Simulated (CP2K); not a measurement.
# Inner-shell spectrum of thiophenol

Aim: the absorption lines of gas-phase thiophenol (S L₂,₃ edge), atom by atom, and how they depend on functional, basis and the core-level correction.

Main program and level: CP2K 2026.2; linear-response TDDFT with core-valence separation, all-electron GAPW.

## Step 1: Starting point

Bond lengths: S1–C2 1.779 Å, C2–C3 1.398 Å, C3–C4 1.397 Å, C4–C5 1.394 Å, C5–C6 1.394 Å, C2–C7 1.398 Å, C6–C7 1.397 Å, S1–H8 1.341 Å, C3–H9 1.088 Å, C4–H10 1.087 Å, C5–H11 1.087 Å, C6–H12 1.087 Å, C7–H13 1.087 Å. Angles: S1–C2–C3 119.8°, S1–C2–C7 120.7°, C3–C2–C7 119.5°, C2–S1–H8 96.6°, C2–C3–C4 120.3°, C2–C3–H9 120.5°, C4–C3–H9 119.3°, C3–C4–C5 120.0°, C3–C4–H10 119.9°, C5–C4–H10 120.1°, C4–C5–C6 119.9°, C4–C5–H11 120.0°, C6–C5–H11 120.0°, C5–C6–C7 120.1°.

## Step 2: Relaxing the start structure

The start structure is a rough guess, built from the bonding pattern.

run.inp reads:

```
&GLOBAL
  PROJECT mol
  RUN_TYPE GEO_OPT
  PRINT_LEVEL LOW
  PREFERRED_DIAG_LIBRARY SCALAPACK
&END GLOBAL
&MOTION
  &GEO_OPT
    OPTIMIZER BFGS
    MAX_ITER 60
    MAX_FORCE 6.0E-4
    MAX_DR 6.0E-3
    RMS_DR 3.0E-3
  &END GEO_OPT
&END MOTION
&FORCE_EVAL
  &DFT
    BASIS_SET_FILE_NAME BASIS_MOLOPT_UZH
    POTENTIAL_FILE_NAME POTENTIAL_UZH
    CHARGE 0
    &MGRID
      CUTOFF 320
      REL_CUTOFF 40
    &END MGRID
    &SCF
      EPS_SCF 1.0E-6
      MAX_SCF 60
    &END SCF
    &XC
      &XC_FUNCTIONAL PBE
      &END XC_FUNCTIONAL
    &END XC
  &END DFT
  &SUBSYS
    &CELL
      ABC 13 13 13
      PERIODIC XYZ
    &END CELL
    &TOPOLOGY
      &CENTER_COORDINATES
      &END CENTER_COORDINATES
    &END TOPOLOGY
    &COORD
      S     2.771500   -0.277400   -0.708600
      C     1.043200   -0.139900   -0.308800
      C     0.207500   -1.251200   -0.449500
      C    -1.151800   -1.152700   -0.144500
      C    -1.681400    0.058500    0.298000
      C    -0.853600    1.172000    0.433400
      C     0.506100    1.074200    0.128800
      H     3.219600    0.530900    0.262700
      H     0.607200   -2.201200   -0.796500
      H    -1.796400   -2.021000   -0.254400
      H    -2.739800    0.135200    0.533900
      H    -1.267200    2.118100    0.773200
      H     1.135100    1.954600    0.232100
    &END COORD
    &KIND S
      BASIS_SET TZV2P-MOLOPT-PBE-GTH-q6
      POTENTIAL GTH-PBE-q6
    &END KIND
    &KIND C
      BASIS_SET TZV2P-MOLOPT-PBE-GTH-q4
      POTENTIAL GTH-PBE-q4
    &END KIND
    &KIND H
      BASIS_SET TZV2P-MOLOPT-PBE-GTH-q1
      POTENTIAL GTH-PBE-q1
    &END KIND
  &END SUBSYS
&END FORCE_EVAL
```

The run is started by

```
$ OMP_NUM_THREADS=2 cp2k.psmp -i run.inp -o run.out
```

Numbers of over 12 decimals in the logs are rounded to 6 here.

What it wrote:

```text
 [... set-up and first SCF ...]
    15 DIIS/Diag.  0.52E-06    1.2     0.00000077       -47.8873663531 -2.40E-11
  *** SCF run converged in    15 steps ***
  Electronic density on regular grids:        -36.0000000002       -0.0000000002
  Core density on regular grids:               35.9999999970       -0.0000000030
  Total charge density on r-space grids:       -0.0000000032
  Total charge density g-space grids:          -0.0000000032
  Overlap energy of the core charge distribution:               3.16894e-06
[...]
Total charge density on r-space grids:       -0.0000000031
  Total charge density g-space grids:          -0.0000000031
  Overlap energy of the core charge distribution:               2.91595e-06
  Self energy of the core charge distribution:               -112.601054
  Core Hamiltonian energy:                                     33.284406
  Hartree energy:                                              46.215666
  Exchange-correlation energy:                                -14.787797
  Total energy:                                               -47.888776
 ENERGY| Total FORCE_EVAL ( QS ) energy [hartree]            -47.888776
```

It took 6.1 min on 2 threads of Arm Neoverse V2, shared host; peak memory 1.2 GiB; 10 min of CPU time.

The optimisation converged. Bond lengths (Å): S1–C2 1.771, C2–C3 1.405, C2–C7 1.404, C3–C4 1.396, C4–C5 1.398, C5–C6 1.398, C6–C7 1.397, S–H 1.350, C–H 1.089.

## Step 3: S L₂,₃ edge, PBEh(45%), aug-cc-pVDZ

One atom of each bonding pattern is excited: S1 (bonded to C and H).

run.inp reads:

```
&GLOBAL
  PROJECT mol
  RUN_TYPE ENERGY
  PRINT_LEVEL LOW
  PREFERRED_DIAG_LIBRARY SCALAPACK
&END GLOBAL
&FORCE_EVAL
  &DFT
    BASIS_SET_FILE_NAME EMSL_BASIS_SETS
    POTENTIAL_FILE_NAME POTENTIAL
    AUTO_BASIS RI_XAS MEDIUM
    CHARGE 0
    &MGRID
      CUTOFF 300
      REL_CUTOFF 50
      NGRIDS 5
    &END MGRID
    &QS
      METHOD GAPW
    &END QS
    &POISSON
      PERIODIC NONE
      PSOLVER WAVELET
    &END POISSON
    &SCF
      SCF_GUESS ATOMIC
      EPS_SCF 1.0E-07
      MAX_SCF 60
    &END SCF
    &RELATIVISTIC
      METHOD ZORA
      ZORA_TYPE MP
      TRANSFORMATION ATOM
    &END RELATIVISTIC
    &XC
      &XC_FUNCTIONAL
        &HYB_GGA_XC_PBEH
          _BETA 0.45
        &END HYB_GGA_XC_PBEH
      &END XC_FUNCTIONAL
      &HF
        FRACTION 0.45
        &MEMORY
          MAX_MEMORY 6000
        &END MEMORY
      &END HF
    &END XC
    &XAS_TDP
      &DONOR_STATES
        DEFINE_EXCITED BY_INDEX
        ATOM_LIST 1
        STATE_TYPES 2p
        N_SEARCH 11
        LOCALIZE
      &END DONOR_STATES
      TAMM_DANCOFF T
      N_EXCITED 16
      EXCITATIONS RCS_SINGLET
      EXCITATIONS RCS_TRIPLET
      SOC
      GRID S 150 200
      &KERNEL
        RI_REGION 3
        &XC_FUNCTIONAL
          &HYB_GGA_XC_PBEH
            _BETA 0.45
          &END HYB_GGA_XC_PBEH
        &END XC_FUNCTIONAL
        &EXACT_EXCHANGE
          FRACTION 0.45
        &END EXACT_EXCHANGE
      &END KERNEL
    &END XAS_TDP
    &LOCALIZE
    &END LOCALIZE
  &END DFT
  &SUBSYS
    &CELL
      ABC 14 14 14
      PERIODIC NONE
    &END CELL
    &TOPOLOGY
      &CENTER_COORDINATES
      &END CENTER_COORDINATES
    &END TOPOLOGY
    &COORD
      S     2.793349   -0.401207   -0.506825
      C     1.064117   -0.173890   -0.200093
      C     0.213205   -1.267052   -0.436955
      C    -1.158775   -1.147770   -0.210516
      C    -1.702067    0.055692    0.248933
      C    -0.855406    1.143815    0.480152
      C     0.519788    1.035478    0.260403
      H     3.176630    0.841651   -0.145001
      H     0.626208   -2.209631   -0.797294
      H    -1.806553   -2.004624   -0.396844
      H    -2.773642    0.145622    0.422136
      H    -1.264726    2.089798    0.835447
      H     1.167873    1.892119    0.446458
    &END COORD
    &KIND S
      BASIS_SET aug-cc-pVDZ
      POTENTIAL ALL
    &END KIND
    &KIND C
      BASIS_SET aug-cc-pVDZ
      POTENTIAL ALL
    &END KIND
    &KIND H
      BASIS_SET aug-cc-pVDZ
      POTENTIAL ALL
    &END KIND
  &END SUBSYS
&END FORCE_EVAL
```

What it wrote:

```text
[banner, memory and clock lines left out]
 [... set-up lines ...]
 [... banner ...]
 TOTAL NUMBERS AND MAXIMUM NUMBERS
  Total number of            - Atomic kinds:                                   3
                             - Atoms:                                         13
                             - Shell sets:                                    86
                             - Shells:                                        95
                             - Primitive Cartesian functions:                168
                             - Cartesian basis functions:                    233
                             - Spherical basis functions:                    219
  Maximum angular momentum of the orbital basis functions:                     2
 SCF PARAMETERS         Density guess:                                    ATOMIC
                        max_scf:                                              60
                        max_scf_history:                                       0
                        max_diis:                                              4
                        eps_scf:                                        1.00E-07
                        eps_scf_history:                                0.00E+00
                        eps_diis:                                       1.00E-01
                        eps_eigval:                                     1.00E-05
                        level_shift [a.u.]:                             0.000000
                        Mixing method:                           DIRECT_P_MIXING
                        No outer SCF
 Extrapolation method: initial_guess
 Number of electrons:                                                         58
 Number of occupied orbitals:                                                 29
 Number of molecular orbitals:                                                29
 Number of orbital functions:                                                219
 Number of independent orbital functions:                                    219
 SCF WAVEFUNCTION OPTIMIZATION
  Step     Update method      Time    Convergence         Total energy    Change
     1 P_Mix/Diag. 0.40E+00   21.6     4.72969585      -633.9115437044 -6.34E+02
     2 P_Mix/Diag. 0.40E+00    3.9     2.73517365      -632.7976791433  1.11E+00
     3 P_Mix/Diag. 0.40E+00    3.9     1.62915313      -632.2876233154  5.10E-01
     4 P_Mix/Diag. 0.40E+00    3.9     0.97652281      -632.0415009496  2.46E-01
     5 P_Mix/Diag. 0.40E+00    3.9     0.58488254      -631.9160572258  1.25E-01
     6 P_Mix/Diag. 0.40E+00    3.9     0.34926282      -631.8490387399  6.70E-02
     7 P_Mix/Diag. 0.40E+00    3.8     0.20804841      -631.8118975080  3.71E-02
     8 P_Mix/Diag. 0.40E+00    3.9     0.12397376      -631.7907608409  2.11E-02
     9 P_Mix/Diag. 0.40E+00    3.9     0.07353625      -631.7785107878  1.23E-02
    10 DIIS/Diag.  0.82E-03    3.9     0.04188890      -631.7713244446  7.19E-03
    11 DIIS/Diag.  0.33E-04    3.9     0.00026610      -631.7608007628  1.05E-02
    12 DIIS/Diag.  0.16E-04    3.9     0.00013047      -631.7608007690 -6.22E-09
    13 DIIS/Diag.  0.65E-05    3.9     0.00004961      -631.7608007693 -3.01E-10
    14 DIIS/Diag.  0.17E-05    3.8     0.00001531      -631.7608007694 -8.75E-11
    15 DIIS/Diag.  0.93E-06    3.9     0.00000460      -631.7608007694 -1.80E-11
    16 DIIS/Diag.  0.29E-06    3.9     0.00000070      -631.7608007694 -9.09E-13
    17 DIIS/Diag.  0.20E-06    3.9     0.00000038      -631.7608007694 -3.41E-13
    18 DIIS/Diag.  0.64E-07    3.9     0.00000024      -631.7608007694  1.25E-12
    19 DIIS/Diag.  0.19E-07    3.9     0.00000003      -631.7608007694 -7.96E-13
  *** SCF run converged in    19 steps ***
  Electronic density on regular grids:        -39.8827757491       18.1172242509
  Core density on regular grids:               58.0000000000       -0.0000000000
  Hard and soft densities (Lebedev):         -308.4048707203     -290.2876466962
  Total Rho_soft + Rho1_hard - Rho1_soft      -57.9999997731
  Total charge density (r-space):               0.0000002269
  Total Rho_soft + Rho0_soft (g-space):         0.0000003350
  Overlap energy of the core charge distribution:               1.14319e-05
  Self energy of the core charge distribution:               -355.082816
  Core Hamiltonian energy:                                   -271.254725
  Hartree energy:                                             120.490930
  Exchange-correlation energy:                                -10.701121
  Hartree-Fock Exchange energy:                               -26.202706
  GAPW| Exc from hard and soft atomic rho1:                   -23.186302
  GAPW| local Eh = 1 center integrals:                        -65.824073
  Total energy:                                              -631.760801
  !===========================================================================!
  !                              XAS TDP                                      !
  !    Starting TDDFPT driven X-rays absorption spectroscopy calculations     !
  !===========================================================================!
  # Create and initialize the XAS_TDP environment
 LOCALIZE| The spread relative to a set of orbitals is computed
 LOCALIZE| Orbitals to be localized: Those with index between          1 and       11
 LOCALIZE| Spread defined by the Berry phase operator
 LOCALIZE| Optimal unitary transformation generated by Jacobi algorithm
  XAS_TDP| Reference calculation: Restricted Closed-Shell Kohn-Sham
  XAS_TDP| Tamm-Dancoff Approximation (TDA): On
  XAS_TDP| Transition Dipole Representation: VELOCITY
  XAS_TDP| EPS_PGF_XAS: 1.0E-05 (= EPS_PGF_ORB)
  XAS_TDP| EPS_FILTER: 1.0E-10
  XAS_TDP| Radial Grid(s) Info: Kind,  na,  nr
                                   S, 150, 200
  XAS_TDP| RI Region's Radius:  3.00 Ang
  XAS_TDP| XC Kernel Functional(s) used for the kernel:
 [... set-up lines ...]
  XAS_TDP| Exact Exchange Kernel: Yes
  EXACT_EXCHANGE| Scale: 0.450
  EXACT_EXCHANGE| Potential : Coulomb
  EXACT_EXCHANGE| EPS_SCREENING: 1.0E-08
  XAS_TDP| Overlap matrix occupation:  1.00
  # Localizing core orbitals for better identification
    Spread Functional     sum_in -w_i ln(|z_in|^2)    sum_in w_i(1-|z_in|^2)
                          sum_in w_i(1-|z_in|^2)/n
    Initial Spread (Berry) :                 6.1207189037        5.9858240155
                                             0.5441658196
    Localization by iterative Jacobi rotation
    Localization  for spin   1 converged in   2598 iterations
    Spread Functional     sum_in -w_i ln(|z_in|^2)    sum_in w_i(1-|z_in|^2)
                          sum_in w_i(1-|z_in|^2)/n
    Total Spread (Berry) :                   1.3986098075        1.3965674975
                                             0.1269606816
  # Diagonalize localized MOs wrt the KS matrix in the subspace of each excited
    atom for better donor state identification.
  # Assign the relevant subset of the   11  lowest energy MOs to excited atoms
                    Associated    Associated        Distance to   MO spread (Ang^2)
  Spin  MO index    atom index     atom kind    MO center (Ang)   -w_i ln(|z_ij|^2)
     1         1             1             S          2.961E-06           3.556E-03
     1         8             1             S          2.227E-03           7.636E-02
     1         9             1             S          7.879E-05           6.827E-02
     1        10             1             S          2.060E-03           6.819E-02
     1        11             1             S          4.188E-05           6.805E-02
  # Integrating the xc kernel on the atomic grids ...
      Excited atom, natoms in RI_REGION:
                 1                    7
  # Computing the RI 3-center Coulomb integrals ...
  # Computing the RI 3-center Exchange integrals for batch    1(/   1) of 1 atoms of kind: S
  # Start of calculations for donor state of type 2p for atom   1 of kind S
    The following localized MO(s) have been associated with the donor state(s)
    based on the overlap with the components of a minimal STO basis:
                                             Spin   MO index     overlap(sum)
                                                1          9          1.63522
                                                1         10          1.43626
                                                1         11          1.37517
    The next best overlap for spin 1 is 0.00674 for MO with index    8
    Mulliken population analysis retricted to the associated MO(s) yields:
                                                  Spin  MO index     charge
                                                     1         9      1.002
                                                     1        10      1.002
                                                     1        11      1.000
    Calculations done:
    First singlet XAS excitation energy (eV):                163.906926
    First triplet XAS excitation energy (eV):                163.707825
    First SOC XAS excitation energy (eV):                    163.351338
  !===========================================================================!
  !     End of TDDFPT driven X-rays absorption spectroscopy calculations      !
  !===========================================================================!
 ENERGY| Total FORCE_EVAL ( QS ) energy [hartree]           -631.760801
```

Wall time 100 s (2 threads); peak memory 2.7 GiB.

219 basis functions. The leading line of an atom is its first one with 35 % of the strongest within 2.5 eV of its lowest line over the strength cut. The first lines with a strength over 0.0003, states within 0.01 eV together:

```tsv
atom	energy (eV)	states	strength, one atom
S1 (bonded to C and H)	163.52	1	0.0017
	163.79	1	0.0013
	164.60	1	0.0013
	164.83	1	0.0021
	164.88	1	0.0016
	164.91	1	0.0011
	165.02	1	0.0052
```

Broadened with Gaussians of full width 0.5 eV, alike atoms added (oscillator strength per eV; rows of zeros left out):

```tsv
E (eV)	sum
163.25	0.002
163.50	0.004
163.75	0.004
164.00	0.002
164.25	0.001
164.50	0.005
164.75	0.016
165.00	0.022
165.25	0.013
165.50	0.004
165.75	0.004
166.00	0.011
166.25	0.013
166.50	0.007
166.75	0.004
167.00	0.003
167.25	0.003
167.50	0.005
167.75	0.006
168.00	0.005
168.25	0.005
168.50	0.006
168.75	0.005
169.00	0.004
169.25	0.003
169.50	0.003
169.75	0.003
```

## Step 4: GW2X correction, S L₂,₃ edge

Changed: GW2X switched on. The orbitals of the earlier run with this functional and basis are copied in, so most of the SCF is skipped.

run.inp, as its differences from that of step 3:

```diff
@@ -25,3 +25,3 @@
     &SCF
-      SCF_GUESS ATOMIC
+      SCF_GUESS RESTART
       EPS_SCF 1.0E-07
@@ -72,2 +72,4 @@
       &END KERNEL
+      &GW2X
+      &END GW2X
     &END XAS_TDP
```

What it wrote:

```text
 [... SCF ...]
 Total energy:                                              -631.760801
 [...]
  # Start of calculations for donor state of type 2p for atom   1 of kind S
    The following localized MO(s) have been associated with the donor state(s)
    based on the overlap with the components of a minimal STO basis:
                                             Spin   MO index     overlap(sum)
                                                1          9          1.63522
                                                1         10          1.43626
                                                1         11          1.37517
    The next best overlap for spin 1 is 0.00674 for MO with index    8
    Mulliken population analysis retricted to the associated MO(s) yields:
                                                  Spin  MO index     charge
                                                     1         9      1.002
                                                     1        10      1.002
                                                     1        11      1.000
    - GW2X correction for donor MO with spin  1 and MO index    9:
                             iteration                convergence (eV)
                                     1                        8.867770
                                     2                        0.965570
                                     3                        0.005309
      Final GW2X shift for this donor MO (eV):   3.372589
    - GW2X correction for donor MO with spin  1 and MO index   10:
                             iteration                convergence (eV)
                                     1                        8.893135
[...]
Final GW2X shift for this donor MO (eV):   3.398610
    - GW2X correction for donor MO with spin  1 and MO index   11:
                             iteration                convergence (eV)
[...]
2                        0.988234
                                     3                        0.005510
      Final GW2X shift for this donor MO (eV):   3.435682
    Calculations done:
    First singlet XAS excitation energy (eV):                167.342607
    First triplet XAS excitation energy (eV):                167.080544
    First SOC XAS excitation energy (eV):                    166.742203
    Ionization potentials for XPS (GW2X + SOC):              172.208646
                                                             171.138718
                                                             171.042554
  !===========================================================================!
  !     End of TDDFPT driven X-rays absorption spectroscopy calculations      !
  !===========================================================================!
 ENERGY| Total FORCE_EVAL ( QS ) energy [hartree]           -629.898907
```

The job ended after 33 s (2 threads; peak memory 2.8 GiB; 58 s of CPU time).

The closing ENERGY line (-629.899 Ha) differs from the SCF total energy (-631.761 Ha); it is printed after the GW2X step and isn't used here.

The lowest line over the strength cut lies at 166.93 eV, against 163.52 eV (PBEh(45%), aug-cc-pVDZ).

Core ionisation energies at this level: S1 171.04/171.14/172.21 eV; the 2p½ level lies 1.12 eV above the 2p3/2 pair.

[end of part 1 of 2]

[Banner, clock and machine lines of the logs are left out without a mark of their own.]

[Logs are printed without paths, hosts, clocks, repeated set-up lines and the standing remarks that a program may print on its own settings, such as how far it seeks lower states.]

[Hosts, paths, dates, database ids (printed as entryN), source tags and the programs' standing remarks are cut or masked in the printed files.]
